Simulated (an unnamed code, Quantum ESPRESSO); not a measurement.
# Evanescent states of KMgF3, cubic perovskite type, lattice constant set to 3.989 Å, part 2 of 3

Aim: how fast states decay in the gap of KMgF3, cubic perovskite type, lattice constant set to 3.989 Å.

Quantum ESPRESSO 7.5; plane-wave DFT, LDA, GBRV ultrasoft pseudopotentials; cross-check by the unnamed code with PAW datasets.

So far. Step 2 (Ground state): The run needed 7 iterations to bring the estimated error under 1e-09 Ry.

### 3. Complex bands with pwcond.x

Level of this step: complex band structure by pwcond; plane-wave DFT, LDA, GBRV ultrasoft pseudopotentials (Quantum ESPRESSO).

ikind = 0 solves one period of the crystal for all kz, real and complex, at each energy and k across. ewind and epsproj trim the two-dimensional plane-wave basis; nz1 sets the subslabs.

File cbs.in:

```
&inputcond
  outdir = './out'
  prefixl = 'scf'
  band_file = 'cbs'
  ikind = 0
  ewind = 4.0
  epsproj = 1e-05
  nz1 = 7
  energy0 = 7.44
  denergy = -0.24
/
4
  0.00000000 0.00000000 1.00000000
  0.50000000 0.00000000 1.00000000
  0.50000000 0.50000000 1.00000000
  0.25000000 0.00000000 1.00000000
40
```

Command:

```sh
> OMP_NUM_THREADS=1 mpirun -n 2 pwcond.x -in cbs.in > cbs.out
```

The log of the run:

```text
[banner, memory and clock lines left out]
Program PWCOND v.7.5 starts

          URL

     ./out/scf.save/

     IMPORTANT: XC functional enforced from input :
     Exchange-correlation= PZ
                           (   1   1   0   0   0   0   0)
     Any further DFT definition will be discarded
     Please, verify this is what you really want

     Reading collected, re-writing distributed wavefunctions

===== INPUT FILE containing the left lead =====

     GEOMETRY:

     lattice parameter (alat)  =       7.5381  a.u.
     the volume                =     428.3401 (a.u.)^3
     the cross section         =      56.8232 (a.u.)^2
     l of the unit cell        =       1.0000 (alat)
     number of atoms/cell      =            5
     number of atomic types    =            3

     crystal axes: (cart. coord. in units of alat)
               a(1) = (  1.0000  0.0000  0.0000 )
               a(2) = (  0.0000  1.0000  0.0000 )
               a(3) = (  0.0000  0.0000  1.0000 )

   Cartesian axes

     site n.     atom                  positions (alat units)
          1        K      tau(  1)=(  0.0000  0.0000  1.0000  )
          2        F      tau(  2)=(  0.5000  0.5000  1.0000  )
          3        Mg     tau(  3)=(  0.5000  0.5000  0.5000  )
          4        F      tau(  4)=(  0.5000  0.0000  0.5000  )
          5        F      tau(  5)=(  0.0000  0.5000  0.5000  )

     nr1s                      =           32
     nr2s                      =           32
     nr3s                      =           32
     nr1sx                     =           32
     nr2sx                     =           32
     nr3sx                     =           32
     nr1                       =           36
     nr2                       =           36
     nr3                       =           36
     nr1x                      =           36
     nr2x                      =           36
     nr3x                      =           36

 _______________________________
  Radii of nonlocal spheres:

     type       ibeta     ang. mom.          radius (alat units)
       K          1         0                    0.2686
       K          2         0                    0.2686
       K          3         1                    0.2686
       K          4         1                    0.2686
       K          5         2                    0.2686
       K          6         2                    0.2686
       F          1         0                    0.1873
       F          2         0                    0.1873
       F          3         1                    0.1873
       F          4         1                    0.1873
       Mg         1         0                    0.2009
       Mg         2         0                    0.2009
       Mg         3         0                    0.2009
       Mg         4         1                    0.2009
       Mg         5         1                    0.2009
       Mg         6         2                    0.2009
       Mg         7         2                    0.2009
----- General information -----

----- Complex band structure calculation -----

     nrx                       =           32
     nry                       =           32
     nz1                       =            7

     energy0               =         7.4E+00
     denergy               =        -2.4E-01
     nenergy               =         40
     ecut2d                =         4.0E+01
     ewind                 =         4.0E+00
     epsproj               =         1.0E-05

     number of k_|| points=    4
                       cryst. coord.
        k(    1) = (   0.0000000   0.0000000), wk =   0.2500000
        k(    2) = (   0.5000000   0.0000000), wk =   0.2500000
        k(    3) = (   0.5000000   0.5000000), wk =   0.2500000
        k(    4) = (   0.2500000   0.0000000), wk =   0.2500000
----- Information about left lead -----

     nocros                   =           26
     noins                    =           35
     norb                     =           87
     norbf                    =           87
     nrz                      =           32

      iorb      type   ibeta   ang. mom.   m       position (alat)
        1        1       1        0        1   taunew(   1)=(  0.0000  0.0000  0.0000)
        2        1       2        0        1   taunew(   2)=(  0.0000  0.0000  0.0000)
        3        1       3        1        1   taunew(   3)=(  0.0000  0.0000  0.0000)
        4        1       3        1        2   taunew(   4)=(  0.0000  0.0000  0.0000)
        5        1       3        1        3   taunew(   5)=(  0.0000  0.0000  0.0000)
        6        1       4        1        1   taunew(   6)=(  0.0000  0.0000  0.0000)
        7        1       4        1        2   taunew(   7)=(  0.0000  0.0000  0.0000)
        8        1       4        1        3   taunew(   8)=(  0.0000  0.0000  0.0000)
        9        1       5        2        1   taunew(   9)=(  0.0000  0.0000  0.0000)
       10        1       5        2        2   taunew(  10)=(  0.0000  0.0000  0.0000)
       11        1       5        2        3   taunew(  11)=(  0.0000  0.0000  0.0000)
       12        1       5        2        4   taunew(  12)=(  0.0000  0.0000  0.0000)
       13        1       5        2        5   taunew(  13)=(  0.0000  0.0000  0.0000)
       14        1       6        2        1   taunew(  14)=(  0.0000  0.0000  0.0000)
       15        1       6        2        2   taunew(  15)=(  0.0000  0.0000  0.0000)
       16        1       6        2        3   taunew(  16)=(  0.0000  0.0000  0.0000)
       17        1       6        2        4   taunew(  17)=(  0.0000  0.0000  0.0000)
       18        1       6        2        5   taunew(  18)=(  0.0000  0.0000  0.0000)
       19        2       1        0        1   taunew(  19)=(  0.5000  0.5000  0.0000)
       20        2       2        0        1   taunew(  20)=(  0.5000  0.5000  0.0000)
       21        2       3        1        1   taunew(  21)=(  0.5000  0.5000  0.0000)
       22        2       3        1        2   taunew(  22)=(  0.5000  0.5000  0.0000)
       23        2       3        1        3   taunew(  23)=(  0.5000  0.5000  0.0000)
       24        2       4        1        1   taunew(  24)=(  0.5000  0.5000  0.0000)
       25        2       4        1        2   taunew(  25)=(  0.5000  0.5000  0.0000)
       26        2       4        1        3   taunew(  26)=(  0.5000  0.5000  0.0000)
       27        3       1        0        1   taunew(  27)=(  0.5000  0.5000  0.5000)
       28        3       2        0        1   taunew(  28)=(  0.5000  0.5000  0.5000)
       29        3       3        0        1   taunew(  29)=(  0.5000  0.5000  0.5000)
       30        3       4        1        1   taunew(  30)=(  0.5000  0.5000  0.5000)
       31        3       4        1        2   taunew(  31)=(  0.5000  0.5000  0.5000)
       32        3       4        1        3   taunew(  32)=(  0.5000  0.5000  0.5000)
       33        3       5        1        1   taunew(  33)=(  0.5000  0.5000  0.5000)
       34        3       5        1        2   taunew(  34)=(  0.5000  0.5000  0.5000)
       35        3       5        1        3   taunew(  35)=(  0.5000  0.5000  0.5000)
       36        3       6        2        1   taunew(  36)=(  0.5000  0.5000  0.5000)
       37        3       6        2        2   taunew(  37)=(  0.5000  0.5000  0.5000)
       38        3       6        2        3   taunew(  38)=(  0.5000  0.5000  0.5000)
       39        3       6        2        4   taunew(  39)=(  0.5000  0.5000  0.5000)
       40        3       6        2        5   taunew(  40)=(  0.5000  0.5000  0.5000)
       41        3       7        2        1   taunew(  41)=(  0.5000  0.5000  0.5000)
       42        3       7        2        2   taunew(  42)=(  0.5000  0.5000  0.5000)
       43        3       7        2        3   taunew(  43)=(  0.5000  0.5000  0.5000)
       44        3       7        2        4   taunew(  44)=(  0.5000  0.5000  0.5000)
       45        3       7        2        5   taunew(  45)=(  0.5000  0.5000  0.5000)
       46        2       1        0        1   taunew(  46)=(  0.5000  0.0000  0.5000)
       47        2       2        0        1   taunew(  47)=(  0.5000  0.0000  0.5000)
       48        2       3        1        1   taunew(  48)=(  0.5000  0.0000  0.5000)
       49        2       3        1        2   taunew(  49)=(  0.5000  0.0000  0.5000)
       50        2       3        1        3   taunew(  50)=(  0.5000  0.0000  0.5000)
       51        2       4        1        1   taunew(  51)=(  0.5000  0.0000  0.5000)
       52        2       4        1        2   taunew(  52)=(  0.5000  0.0000  0.5000)
       53        2       4        1        3   taunew(  53)=(  0.5000  0.0000  0.5000)
       54        2       1        0        1   taunew(  54)=(  0.0000  0.5000  0.5000)
       55        2       2        0        1   taunew(  55)=(  0.0000  0.5000  0.5000)
       56        2       3        1        1   taunew(  56)=(  0.0000  0.5000  0.5000)
       57        2       3        1        2   taunew(  57)=(  0.0000  0.5000  0.5000)
       58        2       3        1        3   taunew(  58)=(  0.0000  0.5000  0.5000)
       59        2       4        1        1   taunew(  59)=(  0.0000  0.5000  0.5000)
       60        2       4        1        2   taunew(  60)=(  0.0000  0.5000  0.5000)
       61        2       4        1        3   taunew(  61)=(  0.0000  0.5000  0.5000)
       62        1       1        0        1   taunew(  62)=(  0.0000  0.0000  1.0000)
       63        1       2        0        1   taunew(  63)=(  0.0000  0.0000  1.0000)
       64        1       3        1        1   taunew(  64)=(  0.0000  0.0000  1.0000)
       65        1       3        1        2   taunew(  65)=(  0.0000  0.0000  1.0000)
       66        1       3        1        3   taunew(  66)=(  0.0000  0.0000  1.0000)
       67        1       4        1        1   taunew(  67)=(  0.0000  0.0000  1.0000)
       68        1       4        1        2   taunew(  68)=(  0.0000  0.0000  1.0000)
       69        1       4        1        3   taunew(  69)=(  0.0000  0.0000  1.0000)
       70        1       5        2        1   taunew(  70)=(  0.0000  0.0000  1.0000)
       71        1       5        2        2   taunew(  71)=(  0.0000  0.0000  1.0000)
       72        1       5        2        3   taunew(  72)=(  0.0000  0.0000  1.0000)
       73        1       5        2        4   taunew(  73)=(  0.0000  0.0000  1.0000)
       74        1       5        2        5   taunew(  74)=(  0.0000  0.0000  1.0000)
       75        1       6        2        1   taunew(  75)=(  0.0000  0.0000  1.0000)
       76        1       6        2        2   taunew(  76)=(  0.0000  0.0000  1.0000)
       77        1       6        2        3   taunew(  77)=(  0.0000  0.0000  1.0000)
       78        1       6        2        4   taunew(  78)=(  0.0000  0.0000  1.0000)
       79        1       6        2        5   taunew(  79)=(  0.0000  0.0000  1.0000)
       80        2       1        0        1   taunew(  80)=(  0.5000  0.5000  1.0000)
       81        2       2        0        1   taunew(  81)=(  0.5000  0.5000  1.0000)
       82        2       3        1        1   taunew(  82)=(  0.5000  0.5000  1.0000)
       83        2       3        1        2   taunew(  83)=(  0.5000  0.5000  1.0000)
       84        2       3        1        3   taunew(  84)=(  0.5000  0.5000  1.0000)
       85        2       4        1        1   taunew(  85)=(  0.5000  0.5000  1.0000)
       86        2       4        1        2   taunew(  86)=(  0.5000  0.5000  1.0000)
       87        2       4        1        3   taunew(  87)=(  0.5000  0.5000  1.0000)
 ngper, shell number =          177          27
 ngper, n2d =          177         116
---  E-Ef =    7.4400000  k =    0.0000000   0.0000000
---  ie =          1  ik =          1
 Nchannels of the left tip =            1
 Right moving states:
   k1(2pi/a)   k2(2pi/a)   E-Ef (eV)
   0.1684541   0.0000000   7.4400000
 Left moving states:
   k1(2pi/a)   k2(2pi/a)   E-Ef (eV)
  -0.1684541   0.0000000   7.4400000

---  E-Ef =    7.2000000  k =    0.0000000   0.0000000
---  ie =          2  ik =          1
 Nchannels of the left tip =            1
 Right moving states:
   k1(2pi/a)   k2(2pi/a)   E-Ef (eV)
   0.1196311   0.0000000   7.2000000
 Left moving states:
   k1(2pi/a)   k2(2pi/a)   E-Ef (eV)
  -0.1196311   0.0000000   7.2000000
[... further energies and points left out ...]
---  E-Ef =   -1.6800000  k =    0.2500000   0.0000000
---  ie =         39  ik =          4
 Nchannels of the left tip =            2
 Right moving states:
   k1(2pi/a)   k2(2pi/a)   E-Ef (eV)
  -0.3258069   0.0000000  -1.6800000
   0.3570500  -0.0000000  -1.6800000
 Left moving states:
   k1(2pi/a)   k2(2pi/a)   E-Ef (eV)
   0.3258069   0.0000000  -1.6800000
  -0.3570499  -0.0000000  -1.6800000

---  E-Ef =   -1.9200000  k =    0.2500000   0.0000000
---  ie =         40  ik =          4
 Nchannels of the left tip =            1
 Right moving states:
   k1(2pi/a)   k2(2pi/a)   E-Ef (eV)
   0.2224122  -0.0000000  -1.9200000
 Left moving states:
   k1(2pi/a)   k2(2pi/a)   E-Ef (eV)
  -0.2224122  -0.0000000  -1.9200000

Note: The following floating-point exceptions are signalling: IEEE_UNDERFLOW_FLAG IEEE_DENORMAL
Note: The following floating-point exceptions are signalling: IEEE_UNDERFLOW_FLAG IEEE_DENORMAL
```

Read from the output:

| Item | Value |
| --- | --- |
| peak of the smallest κ at the zone centre | 0.531 Å⁻¹ |
| energy of the peak at the zone centre | 2.88 eV |

K across = (0, 0) in the cell's reciprocal vectors; values within 0.0025 1/Å of each other count once, columns are sorted by size at each energy, a dash where no further value was kept. Table of Im kz of the slowest decaying states by energy, zero at the highest filled level of the SCF mesh:

| energy (eV) | decay 1 (Å⁻¹) | decay 2 (Å⁻¹) | decay 3 (Å⁻¹) |
| --- | --- | --- | --- |
| -1.92 | 0.194 | 0.561 | 0.732 |
| -1.44 | 0.562 | 0.609 | 0.679 |
| -0.96 | 0.236 | 0.263 | 0.56 |
| -0.48 | 0.346 | 0.376 | 0.882 |
| -0.24 | 0.133 | 0.28 | 0.495 |
| 0.00 | 0.257 | 0.493 | 0.579 |
| 0.24 | 0.327 | 0.592 | 0.636 |
| 0.72 | 0.415 | 0.703 | 0.71 |
| 1.20 | 0.468 | 0.755 | 0.77 |
| 1.68 | 0.502 | 0.783 | 0.815 |
| 2.16 | 0.521 | 0.801 | 0.848 |
| 2.64 | 0.53 | 0.81 | 0.871 |
| 2.88 | 0.531 | 0.813 | 0.881 |
| 3.36 | 0.526 | 0.813 | 0.883 |
| 3.84 | 0.513 | 0.808 | 0.865 |
| 4.32 | 0.492 | 0.799 | 0.844 |
| 4.80 | 0.462 | 0.786 | 0.82 |
| 5.28 | 0.421 | 0.769 | 0.793 |
| 5.76 | 0.367 | 0.747 | 0.762 |
| 6.00 | 0.333 | 0.734 | 0.745 |
| 6.48 | 0.24 | 0.705 | 0.708 |
| 6.96 | 0.665 | 0.671 | 0.876 |
| 7.44 | 0.617 | 0.63 | 0.86 |

K across = (0, 0) in the cell's reciprocal vectors. Re kz of states that move upwards against energy, zero at the highest filled level of the SCF mesh:

| energy (eV) | channel 1 (Å⁻¹) | channel 2 (Å⁻¹) | channel 3 (Å⁻¹) | channel 4 (Å⁻¹) |
| --- | --- | --- | --- | --- |
| -1.92 | - | - | - | - |
| -1.44 | -0.697 | - | - | - |
| -0.96 | -0.437 | - | - | - |
| -0.48 | -0.532 | -0.532 | -0.198 | - |
| 0.00 | - | - | - | - |
| 0.48 | - | - | - | - |
| 0.96 | - | - | - | - |
| 1.44 | - | - | - | - |
| 1.92 | - | - | - | - |
| 2.40 | - | - | - | - |
| 2.88 | - | - | - | - |
| 3.12 | - | - | - | - |
| 3.60 | - | - | - | - |
| 4.08 | - | - | - | - |
| 4.56 | - | - | - | - |
| 5.04 | - | - | - | - |
| 5.52 | - | - | - | - |
| 6.00 | - | - | - | - |
| 6.48 | - | - | - | - |
| 6.96 | 0.0510 | - | - | - |
| 7.44 | 0.265 | - | - | - |

K across = (1/2, 0) in the cell's reciprocal vectors; values within 0.0025 1/Å of each other count once, columns are sorted by size at each energy, a dash where no further value was kept. Im kz of the slowest decaying states against energy, zero at the highest filled level of the SCF mesh:

| energy (eV) | decay 1 (Å⁻¹) | decay 2 (Å⁻¹) | decay 3 (Å⁻¹) |
| --- | --- | --- | --- |
| -1.92 | 0.637 | 0.758 | 1.15 |
| -1.68 | 0.23 | 0.563 | 0.682 |
| -1.44 | 0.108 | 0.251 | 0.44 |
| -1.20 | 0.181 | 0.234 | 0.385 |
| -0.96 | 0.085 | 1.06 | 1.57 |
| -0.72 | 0.398 | 0.404 | 1.04 |
| -0.48 | 0.187 | 0.254 | 0.567 |
| -0.24 | 0.403 | 0.523 | 0.668 |
| 0.00 | 0.109 | 0.522 | 0.644 |
| 0.24 | 0.382 | 0.608 | 0.716 |
| 0.72 | 0.638 | 0.731 | 0.799 |
| 0.96 | 0.737 | 0.778 | 0.825 |
| 1.20 | 0.818 | 0.835 | 0.845 |
| 1.44 | 0.854 | 0.861 | 0.934 |
| 1.68 | 0.873 | 0.885 | 0.952 |
| 1.92 | 0.883 | 0.913 | 0.968 |
| 2.16 | 0.891 | 0.938 | 0.981 |
| 2.40 | 0.896 | 0.96 | 0.993 |
| 2.64 | 0.901 | 0.981 | 1.00 |
| 2.88 | 0.903 | 0.999 | 1.01 |
| 3.12 | 0.905 | 1.01 | 1.02 |
| 3.36 | 0.905 | 0.993 | 1.03 |
| 3.60 | 0.905 | 0.973 | 1.03 |
| 3.84 | 0.903 | 0.954 | 1.04 |
| 4.08 | 0.9 | 0.935 | 1.04 |
| 4.32 | 0.896 | 0.917 | 1.04 |
| 4.56 | 0.892 | 0.898 | 1.05 |
| 4.80 | 0.88 | 0.886 | 1.05 |
| 5.28 | 0.842 | 0.871 | 1.05 |
| 5.52 | 0.822 | 0.863 | 1.05 |
| 5.76 | 0.802 | 0.853 | 1.05 |
| 6.00 | 0.78 | 0.842 | 1.05 |
| 6.24 | 0.759 | 0.83 | 1.05 |
| 6.48 | 0.736 | 0.817 | 1.01 |
| 6.72 | 0.712 | 0.802 | 0.981 |
| 6.96 | 0.687 | 0.786 | 0.948 |
| 7.20 | 0.661 | 0.768 | 0.916 |
| 7.44 | 0.633 | 0.749 | 0.885 |

K across = (1/2, 1/2) in the cell's reciprocal vectors; values within 0.0025 1/Å of each other count once, columns are sorted by size at each energy, a dash where no further value was kept. Table of Im kz of the slowest decaying states by energy, zero at the highest filled level of the SCF mesh:

| energy (eV) | decay 1 (Å⁻¹) | decay 2 (Å⁻¹) | decay 3 (Å⁻¹) |
| --- | --- | --- | --- |
| -1.92 | 0.054 | 0.445 | 1.49 |
| -1.68 | 0.055 | 1.40 | 1.53 |
| -1.20 | 0.441 | 0.915 | 1.42 |
| -0.96 | 0.043 | 0.265 | 0.518 |
| -0.72 | 0.404 | 0.578 | 1.26 |
| -0.24 | 0.569 | 0.667 | 0.987 |
| 0.00 | 0.355 | 0.628 | 0.703 |
| 0.24 | 0.308 | 0.677 | 0.735 |
| 0.72 | 0.503 | 0.756 | 0.789 |
| 0.96 | 0.564 | 0.787 | 0.812 |
| 1.20 | 0.613 | 0.814 | 0.834 |
| 1.68 | 0.687 | 0.858 | 0.872 |
| 1.92 | 0.715 | 0.875 | 0.889 |
| 2.16 | 0.739 | 0.89 | 0.906 |
| 2.64 | 0.776 | 0.913 | 0.935 |
| 2.88 | 0.79 | 0.921 | 0.948 |
| 3.36 | 0.809 | 0.932 | 0.971 |
| 3.60 | 0.816 | 0.935 | 0.982 |
| 3.84 | 0.82 | 0.936 | 0.992 |
| 4.32 | 0.823 | 0.935 | 1.01 |
| 4.56 | 0.822 | 0.932 | 1.02 |
| 4.80 | 0.819 | 0.928 | 1.02 |
| 5.28 | 0.808 | 0.917 | 1.03 |
| 5.52 | 0.801 | 0.909 | 1.04 |
| 5.76 | 0.791 | 0.9 | 1.04 |
| 6.24 | 0.768 | 0.879 | 1.04 |
| 6.48 | 0.754 | 0.866 | 1.03 |
| 6.72 | 0.738 | 0.852 | 0.998 |
| 7.20 | 0.702 | 0.82 | 0.941 |
| 7.44 | 0.681 | 0.801 | 0.912 |

K across = (1/4, 0) in the cell's reciprocal vectors; values within 0.0025 1/Å of each other count once, columns are sorted by size at each energy, a dash where no further value was kept. The Im kz of the slowest decaying states by energy, zero at the highest filled level of the SCF mesh:

| energy (eV) | decay 1 (Å⁻¹) | decay 2 (Å⁻¹) | decay 3 (Å⁻¹) |
| --- | --- | --- | --- |
| -1.92 | 0.048 | 0.354 | 0.772 |
| -1.44 | 0.227 | 0.424 | 0.631 |
| -0.96 | 0.358 | 0.519 | 0.653 |
| -0.48 | 0.209 | 0.496 | 0.515 |
| -0.24 | 0.297 | 0.359 | 0.487 |
| 0.00 | 0.504 | 0.507 | 0.578 |
| 0.24 | 0.599 | 0.603 | 0.631 |
| 0.72 | 0.691 | 0.715 | 0.731 |
| 1.20 | 0.721 | 0.788 | 0.818 |
| 1.68 | 0.735 | 0.839 | 0.873 |
| 2.16 | 0.738 | 0.875 | 0.903 |
| 2.64 | 0.733 | 0.902 | 0.921 |
| 2.88 | 0.729 | 0.912 | 0.921 |
| 3.36 | 0.715 | 0.9 | 0.929 |
| 3.84 | 0.697 | 0.883 | 0.939 |
| 4.32 | 0.673 | 0.866 | 0.94 |
| 4.80 | 0.643 | 0.848 | 0.937 |
| 5.28 | 0.607 | 0.826 | 0.933 |
| 5.76 | 0.563 | 0.802 | 0.926 |
| 6.00 | 0.537 | 0.788 | 0.923 |
| 6.48 | 0.478 | 0.757 | 0.915 |
| 6.96 | 0.402 | 0.721 | 0.907 |
| 7.44 | 0.298 | 0.679 | 0.856 |

(Continued in part 3 of 3.)

[Logs are printed without paths, hosts, clocks, repeated set-up lines and the standing remarks that a program may print on its own settings, such as how far it seeks lower states.]

[Hosts, paths, dates, database ids (printed as entryN), source tags and the programs' standing remarks are cut or masked in the printed files.]

[Maps of the electrostatic potential energy from the unnamed code leave out the sawtooth potential of an applied field or a dipole correction, so their vacuum need not be flat; planar profiles and work functions include it.]
